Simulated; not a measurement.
# How fast states decay through Rb2AlCuCl6

A new crystal, Rb2AlCuCl6: structure, gap and complex bands. It is built by putting Cu for Na, Cl for F in the Rb2NaAlF6 structure of space group Fm-3m, with the volume rescaled by atomic radii. The parent structure comes from the Materials Project.

Method: r2SCAN DFT, plane waves, PAW files, in the first sound run; inputs show where later runs differ.

Most raw output is cut from this account.

The structure was built from a prototype and need not be the compound's stable phase.

### 1. The structure

Symmetry: Fm-3m, No. 225, cubic system. Conventional cell: a = 9.199 Å, b = 9.199 Å, c = 9.199 Å, α = 90.00°, β = 90.00°, γ = 90.00°. Nearest to Rb lie 12 Cl at 3.26 Å. Nearest to Cu lie 6 Cl at 2.59 Å. Al has 6 Cl at 2.01 Å nearest. Nearest to Cl lie 1 Al at 2.01 Å and 1 Cu at 2.59 Å and 4 Rb at 3.26 Å. It derives from Rb2NaAlF6. Cu for Na, Cl for F in the Rb2NaAlF6 structure of space group Fm-3m. Farther neighbours and most contacts between anions are not listed.

### 2. Cell and atoms at rest

The substituted atoms don't fit the parent's cell, so cell and atoms relax together. A small smearing keeps the run stable in case the gap closes on the way.

input.yaml

```yaml
crystal:
  lattice:
    - [0.0, 4.5992709762, 4.5992709762]
    - [4.5992709762, 0.0, 4.5992709762]
    - [4.5992709762, 4.5992709762, 0.0]
  atoms:
    - { symbol: Rb, position: [0.75, 0.75, 0.75] }
    - { symbol: Rb, position: [0.25, 0.25, 0.25] }
    - { symbol: Cu, position: [0.5, 0.5, 0.5] }
    - { symbol: Al, position: [0.0, 0.0, 0.0] }
    - { symbol: Cl, position: [0.781097, 0.218903, 0.218903] }
    - { symbol: Cl, position: [0.218903, 0.218903, 0.781097] }
    - { symbol: Cl, position: [0.218903, 0.781097, 0.781097] }
    - { symbol: Cl, position: [0.218903, 0.781097, 0.218903] }
    - { symbol: Cl, position: [0.781097, 0.218903, 0.781097] }
    - { symbol: Cl, position: [0.781097, 0.781097, 0.218903] }
kpoints:
  mp_grid: { grid: [4, 4, 4] }
scf:
  occupations: { method: gaussian, width: 0.03 }
hamiltonian:
  xc: r2scan
output:
  forces: true
  stress: true
relax:
  f_tol: 0.02
  max_steps: 60
  cell: {}
```

The run is started by

```console
$ dft run input.yaml --threads 2 --pin off --max-ram 4096MiB --backend cpu --events-out ev --progress --plain --runs-dir out
```

Run time: 27 s. Hardware: 2 threads of Intel Xeon 6975P-C (Granite Rapids), shared host; peak memory 1.3 GiB.

The steps of the relaxation:

```
step  energy less that of the first step (eV)  largest force component (eV/Å)  pressure (GPa)  volume (Å³)
   1                                   0.0000                          6.5269           23.92       194.58
   2                                  -5.3119                          0.5504            2.86       224.03
   3                                  -5.4169                          0.2380            1.15       230.37
   4                                  -5.4407                          0.0296            0.10       234.71
   5                                  -5.4409                          0.0005            0.00       235.06
  6*                                  -5.4504                          0.0009            0.01       235.06
```

Relaxation steps marked * repeat the geometry before them on a plane-wave basis chosen anew for their cell, so energy and pressure can jump there.

Forces are held to the 48 operations that the run works with; a distortion that breaks them can't arise in this run.

```
conventional cell, symmetrised  before  after   change
                         a (Å)   9.199  9.797   +6.5 %
                         b (Å)   9.199  9.797   +6.5 %
                         c (Å)   9.199  9.797   +6.5 %
              volume (Å³/atom)   19.46  23.51  +20.8 %
```

The atoms that moved most (Å, as changes of fractional coordinates times the final cell):

```
atom      dx      dy      dz  length
 Cl5   0.207   0.000   0.000   0.207
 Cl6   0.000   0.000   0.207   0.207
 Cl8   0.000   0.207   0.000   0.207
 Cl9   0.000  -0.207   0.000   0.207
Cl10   0.000   0.000  -0.207   0.207
 Cl7  -0.207   0.000   0.000   0.207
```

This step gave:

```
free energy  : -20246.0936 eV
Fermi energy : 5.758 eV
pressure     : 0.01402 GPa
```

The largest force component on a free atom ends at 8.9e-4 eV/Å.

### 3. Band edges

The energy window and the wavevectors of the next steps follow from the band edges, so these are searched first, off the mesh as well.

input.yaml

```yaml
crystal:
  lattice:
    - [0.0, 4.8983200454, 4.8983200454]
    - [4.8983200454, 0.0, 4.8983200454]
    - [4.8983200454, 4.8983200454, 0.0]
  atoms:
    - { symbol: Rb, position: [0.75, 0.75, 0.75] }
    - { symbol: Rb, position: [0.25, 0.25, 0.25] }
    - { symbol: Cu, position: [0.5, 0.5, 0.5] }
    - { symbol: Al, position: [0.0, 0.0, 0.0] }
    - { symbol: Cl, position: [0.7599523445, 0.2400476555, 0.2400476555] }
    - { symbol: Cl, position: [0.2400476555, 0.2400476555, 0.7599523445] }
    - { symbol: Cl, position: [0.2400476555, 0.7599523445, 0.7599523445] }
    - { symbol: Cl, position: [0.2400476555, 0.7599523445, 0.2400476555] }
    - { symbol: Cl, position: [0.7599523445, 0.2400476555, 0.7599523445] }
    - { symbol: Cl, position: [0.7599523445, 0.7599523445, 0.2400476555] }
kpoints:
  mp_grid: { grid: [4, 4, 4] }
  band_path: { path: [VBM, CBM], npoints: 30 }
scf:
  occupations: { method: fixed }
hamiltonian:
  xc: r2scan
output:
  eigenvalues: true
  write_potential: true
  write_density: true
  volumetric_format: npy
  elf: true
```

Elapsed: 22 s, on 2 threads; peak memory 1.1 GiB; 43 s of CPU time.

This step gave:

- Fermi energy: 5.154 eV
- gap on the k-mesh: 1.206 eV
- gap on path: 1.206 eV, by band count; negative where bands overlap
- direct gap on path: 1.206 eV
- edge places on path: 0.05122, 0.3073 1/A along the path

Electronic bands along the path, in eV, zero at the Fermi level (highest filled level under fixed occupations); v1 is the highest filled band, c1 the lowest empty one:

```
  point     v4     v3     v2    v1    c1    c2    c3    c4
    VBM  -0.60  -0.60  -0.31  0.00  2.20  5.43  5.62  5.62
halfway  -0.66  -0.66  -0.09  0.00  1.48  4.88  5.26  5.26
    CBM  -0.69  -0.69   0.00  0.00  1.21  4.67  5.12  5.12
```

Valence density in the ac plane of the conventional cell at fractional y = 0.000, with atoms of Cu and Al and Cl within 0.2 Å of it. It is the smooth field of the valence electrons, not physical close to the nuclei.

Ten steps, logarithmic in the rise over the least value, from '_' (0 e/Å³) to '@' (47 e/Å³), each cell a mean:
```
______..::--::--::..__::**%%##--....::--::::::....____
________..::::::..______::==--..____..::::::....______
....______......__________..____________....________..
::::..__________________......____________________..::
----..________________..::::::::..______________..::--
__--::..______________::--..::::..______________..--::
::--::______________..::--..::--..______________..::--
::::..________________..::----::..________________..::
..______________________........____________________..
....______........________..________........________..
**==..__..::----::....____________..::----::..____::++
@@**::__..::::..--::..__________..::--::..--::....==%%
%%**::__..::::::--::..__________....::::::--::....==##
==::______..::::::..______________..::::::::..____..--
..__________....________......________....____________
....__________________..::::::..____________________..
::::..________________::------::..______________..::::
::--::______________..::--__::--..______________..--::
..--::________________::--::--::..______________..--::
--::..________________..::::::..________________..::--
....______________________....____________________....
..________........______......________........________
______....::----::..__..==**++::____..::----::..______
______..::--..::::..__::##@@%%==....::--..::--....____
```
Columns run along a (9.8 Å), rows up along c (9.8 Å), edges of the conventional cell, whose origin can differ from the input's. Atoms in or near the plane, at fractional coordinates: Cu at (0.50, 0.00), Cu at (0.00, 0.50), Al at (0.00, 0.00), Al at (0.50, 0.50), Cl at (0.24, 0.00), Cl at (0.74, 0.50), Cl at (0.00, 0.24), Cl at (0.50, 0.74), Cl at (0.76, 0.00), Cl at (0.26, 0.50), Cl at (0.50, 0.26), Cl at (0.00, 0.76).

ELF in the ac plane of the conventional cell at fractional y = 0.000, with atoms of Cu and Al and Cl within 0.2 Å of it. It is the smooth field of the valence electrons, not physical close to the nuclei.

Values, 13 rows by 16 columns, each cell a mean:
```
0.14 0.38 0.75 0.75 0.79 0.64 0.13 0.30 0.37 0.13 0.46 0.81 0.73 0.80 0.50 0.15
0.75 0.38 0.24 0.60 0.65 0.24 0.13 0.27 0.29 0.18 0.16 0.57 0.66 0.32 0.26 0.68
0.68 0.79 0.33 0.05 0.05 0.16 0.68 0.80 0.77 0.76 0.30 0.05 0.05 0.18 0.72 0.76
0.70 0.83 0.40 0.02 0.02 0.25 0.78 0.71 0.60 0.84 0.41 0.03 0.02 0.23 0.77 0.77
0.48 0.32 0.10 0.37 0.47 0.19 0.37 0.76 0.81 0.51 0.15 0.40 0.45 0.15 0.25 0.46
0.24 0.11 0.40 0.83 0.82 0.72 0.38 0.28 0.30 0.29 0.64 0.82 0.83 0.58 0.11 0.20
0.59 0.16 0.51 0.75 0.53 0.82 0.65 0.08 0.03 0.49 0.83 0.61 0.65 0.68 0.15 0.45
0.17 0.09 0.33 0.79 0.83 0.63 0.28 0.40 0.47 0.28 0.51 0.80 0.83 0.49 0.09 0.15
0.63 0.48 0.13 0.23 0.30 0.12 0.49 0.80 0.81 0.62 0.17 0.25 0.29 0.09 0.37 0.62
0.62 0.85 0.45 0.03 0.01 0.27 0.81 0.70 0.58 0.85 0.46 0.03 0.01 0.27 0.81 0.73
0.76 0.74 0.23 0.10 0.13 0.12 0.56 0.76 0.77 0.66 0.20 0.09 0.14 0.14 0.63 0.79
0.65 0.29 0.34 0.73 0.76 0.36 0.10 0.17 0.18 0.11 0.22 0.70 0.77 0.46 0.24 0.57
0.06 0.43 0.80 0.68 0.71 0.67 0.14 0.38 0.50 0.15 0.49 0.78 0.62 0.81 0.59 0.10
```
Columns run along a (9.8 Å), rows up along c (9.8 Å), edges of the conventional cell, whose origin can differ from the input's. Atoms in or near the plane, at fractional coordinates: Cu at (0.50, 0.00), Cu at (0.00, 0.50), Al at (0.00, 0.00), Al at (0.50, 0.50), Cl at (0.24, 0.00), Cl at (0.74, 0.50), Cl at (0.00, 0.24), Cl at (0.50, 0.74), Cl at (0.76, 0.00), Cl at (0.26, 0.50), Cl at (0.50, 0.26), Cl at (0.00, 0.76).

Electrostatic potential energy in the ac plane of the conventional cell at fractional y = 0.000, with atoms of Cu and Al and Cl within 0.2 Å of it. With pseudopotentials it is smooth inside the atoms' cores, unlike the true potential.

Values in eV, 13 rows by 16 columns, each cell a mean:
```
 -9  -5  -1 -30 -29   1   2 -26 -32  -4   5 -21 -33  -8  -1 -10
 -2   5   8   7   7   9   8   4   3   7   9   8   6   8   7   0
-36  -4   9  10  10  10   5 -19 -25   1  10  10  10  10   3 -30
-36  -4   9  10  10  10   1 -37 -43  -8   9  10  10  10   3 -30
  2   8  10   9   9   9   7  -3  -7   5   9   9   9  10   9   4
-20   1   7 -10 -21  -1   2  -9  -9  -1   3 -17 -16   4   5 -15
-43 -10   3 -34 -45 -17  -4  -9  -5  -8  -7 -42 -41  -4  -1 -38
-10   4   8  -2 -10   3   4  -6  -7   1   5  -7  -6   7   6  -6
 -3   7  10  10   9  10   6 -10 -15   3   9  10  10  10   8  -1
-42  -7   9  10  10  10   1 -38 -44  -9   9  10  10  10   2 -36
-27   0   9  10  10  10   7 -10 -15   4  10  10  10  10   5 -21
 -3   4   7   2   3   8   8   1  -1   7   9   5   1   7   6  -2
 -8  -7  -4 -37 -36  -2   0 -33 -39  -8   4 -28 -41 -13  -3 -10
```
Columns run along a (9.8 Å; values clipped at the 3rd and 97th percentile), rows up along c (9.8 Å), edges of the conventional cell, whose origin can differ from the input's. Atoms in or near the plane, at fractional coordinates: Cu at (0.50, 0.00), Cu at (0.00, 0.50), Al at (0.00, 0.00), Al at (0.50, 0.50), Cl at (0.24, 0.00), Cl at (0.74, 0.50), Cl at (0.00, 0.24), Cl at (0.50, 0.74), Cl at (0.76, 0.00), Cl at (0.26, 0.50), Cl at (0.50, 0.26), Cl at (0.00, 0.76).

The searched edges give 1.21 eV, as on the mesh.

### 4. Complex bands

This step: r2SCAN DFT, plane waves, PAW files; complex bands by layer matching along the plane's normal.

The same crystal is laid in a cell whose first two vectors span the (111) plane (indices of the standard conventional cell, whose axes can be ordered otherwise than in the bulk input). At fixed energy and wavevector in the plane the solver finds all kz, real and complex. A few wavevectors are listed, (0, 0) and (-0.2396, -0.2396) in units of the plane's reciprocal vectors; the slowest state needn't be among them.

input.yaml

```yaml
crystal:
  lattice:
    - [6.927270641, 0.0, 0.0]
    - [3.463635321, 5.999192354, 0.0]
    - [3.463635321, 1.999730785, 5.656092794]
  atoms:
    - { symbol: Rb, position: [0.25, 0.25, 0.25] }
    - { symbol: Rb, position: [0.75, 0.75, 0.75] }
    - { symbol: Cu, position: [0.5, 0.5, 0.5] }
    - { symbol: Al, position: [0.0, 0.0, 0.0] }
    - { symbol: Cl, position: [0.7599523445, 0.7599523445, 0.2400476555] }
    - { symbol: Cl, position: [0.7599523445, 0.2400476555, 0.2400476555] }
    - { symbol: Cl, position: [0.2400476555, 0.2400476555, 0.7599523445] }
    - { symbol: Cl, position: [0.2400476555, 0.7599523445, 0.2400476555] }
    - { symbol: Cl, position: [0.7599523445, 0.2400476555, 0.7599523445] }
    - { symbol: Cl, position: [0.2400476555, 0.7599523445, 0.7599523445] }
kpoints:
  mp_grid: { grid: [4, 4, 4] }
scf:
  occupations: { method: fixed }
hamiltonian:
  xc: r2scan
output:
  eigenvalues: true
  transmission:
    leads: [[0, 0]]
    kpoints: [[0.0, 0.0], [-0.2396, -0.2396]]
    e_range: [-1.0, 2.21]
    de: 0.05
```

The job ended after 3.5 min (2 threads; peak memory 2.4 GiB).

Numbers from this step:

```yaml
level_to_which_the_leads_are_filled: 0.6029 eV from the Fermi level
decay_constant_at_the_filling_level_zone_centre: 0.209 Å⁻¹
decay_constant_at_the_filling_level_slowest_listed_point: 0.209 Å⁻¹
```

K parallel (0, 0); values up to 1.5 1/Å, a degenerate pair printed once or twice; energies at which all values exceed this have no row. The Im kz of the slowest decaying states by energy, zero at the highest filled level on the SCF mesh:

```
energy (eV)  decay 1 (Å⁻¹)  decay 2 (Å⁻¹)  decay 3 (Å⁻¹)  decay 4 (Å⁻¹)
      -1.00          0.259          0.359          0.423          0.524
      -0.85          0.247          0.312          0.449          0.515
      -0.75          0.212          0.232          0.467          0.496
      -0.60          0.142          0.351          0.355          0.384
      -0.50          0.314          0.384          0.513          0.536
      -0.35          0.295          0.426          0.528          0.542
      -0.25          0.214          0.287          0.525          0.561
      -0.10          0.277          0.521          0.587          0.614
       0.00        0.00814          0.270          0.518          0.603
       0.15          0.230          0.258          0.514          0.604
       0.30          0.245          0.291          0.510          0.589
       0.40          0.234          0.315          0.507          0.582
       0.55          0.216          0.341          0.503          0.573
       0.65          0.202          0.353          0.499          0.568
       0.80          0.176          0.367          0.495          0.561
       0.90          0.155          0.374          0.491          0.557
       1.05          0.113          0.382          0.486          0.551
       1.20         0.0219          0.387          0.481          0.545
       1.30          0.390          0.477          0.541          0.583
       1.45          0.393          0.471          0.536          0.577
       1.55          0.394          0.466          0.532          0.574
       1.70          0.395          0.459          0.526          0.568
       1.80          0.394          0.455          0.522          0.564
       1.95          0.393          0.447          0.515          0.557
       2.05          0.392          0.442          0.511          0.553
       2.20          0.389          0.433          0.503          0.546
```

K parallel (-0.2396, -0.2396); values up to 1.5 1/Å, a degenerate pair printed once or twice; energies at which all values exceed this have no row. The Im kz of the slowest decaying states by energy, zero at the highest filled level on the SCF mesh:

```
energy (eV)  decay 1 (Å⁻¹)  decay 2 (Å⁻¹)  decay 3 (Å⁻¹)  decay 4 (Å⁻¹)
      -1.00          0.298          0.348          0.365          0.510
      -0.85          0.274          0.308          0.330          0.480
      -0.75          0.231          0.234          0.276          0.409
      -0.60          0.194          0.270          0.468          0.503
      -0.50          0.199          0.344          0.376          0.401
      -0.35          0.286          0.408          0.553          0.555
      -0.25          0.171          0.398          0.581          0.584
      -0.10         0.0251          0.389          0.575          0.591
       0.00        0.00729          0.168          0.383          0.572
       0.15          0.241          0.248          0.374          0.569
       0.30          0.279          0.318          0.366          0.567
       0.40          0.291          0.347          0.367          0.565
       0.55          0.290          0.377          0.379          0.562
       0.65          0.285          0.383          0.394          0.560
       0.80          0.275          0.391          0.412          0.557
       0.90          0.267          0.395          0.422          0.555
       1.05          0.251          0.399          0.433          0.551
       1.20          0.232          0.402          0.442          0.547
       1.30          0.217          0.403          0.446          0.544
       1.45          0.189          0.404          0.451          0.539
       1.55          0.166          0.404          0.454          0.535
       1.70          0.121          0.403          0.456          0.529
       1.80         0.0727          0.402          0.457          0.525
       1.95          0.400          0.458          0.519          0.532
       2.05          0.398          0.457          0.514          0.528
       2.20          0.394          0.456          0.507          0.522
```

At the listed wavevectors the last open channel is at -0.05 eV and the next at +1.25 eV on the grid. At +0.60 eV, the grid energy nearest the filling level (the middle of the gap on the SCF mesh), the slowest state at the listed wavevectors decays with κ = 0.209 Å⁻¹, its amplitude falling by e over 4.8 Å. Through 1 nm of this crystal that state's transmission falls by exp(−2 × 0.209 Å⁻¹ × 10 Å) = 0.015.

### 5. Decay over the two-dimensional zone

The listed points could miss the slowest state, so one energy near mid-gap is solved on a mesh of 8×8.

Changes to input.yaml since step 4:

```diff
@@ -24,6 +24,2 @@
   eigenvalues: true
-  transmission:
-    leads: [[0, 0]]
-    kpoints: [[0.0, 0.0], [-0.2396, -0.2396]]
-    e_range: [-1.0, 2.21]
-    de: 0.05
+  transmission: { leads: [[0, 0]], kmesh: [8, 8], e_range: [0.6, 0.61], de: 0.05 }
```

Elapsed: 67 s, on 2 threads; peak memory 1.7 GiB.

Numbers from this step:

- least decay constant on the mesh: 0.209 Å⁻¹

Slowest decay constant (1/Å; 0 where a channel is open) over k1 and k2. At 0.6000 eV from the Fermi level.

Ten even steps from '0' (0.209) to '9' (0.401):
```
99996666
99964346
99631136
66410146
96311369
96434699
96666999
69996999
```
Columns: k1 (b1) from -0.5 to 0.375; rows upwards: k2 (b2) from -0.5 to 0.375.

The least value on the mesh is 0.209 Å⁻¹ at +0.60 eV. At that energy the listed points give about 0.209 Å⁻¹ by interpolation, so the mesh holds no clearly slower state.

[end of part 1 of 2]

[Logs are printed without paths, hosts, clocks, repeated set-up lines and the standing remarks that a program may print on its own settings, such as how far it seeks lower states.]

[Hosts, paths, dates, database ids (printed as entryN), source tags and the programs' standing remarks are cut or masked in the printed files.]

[New means built here by substitution; the compound itself may be known and measured.]
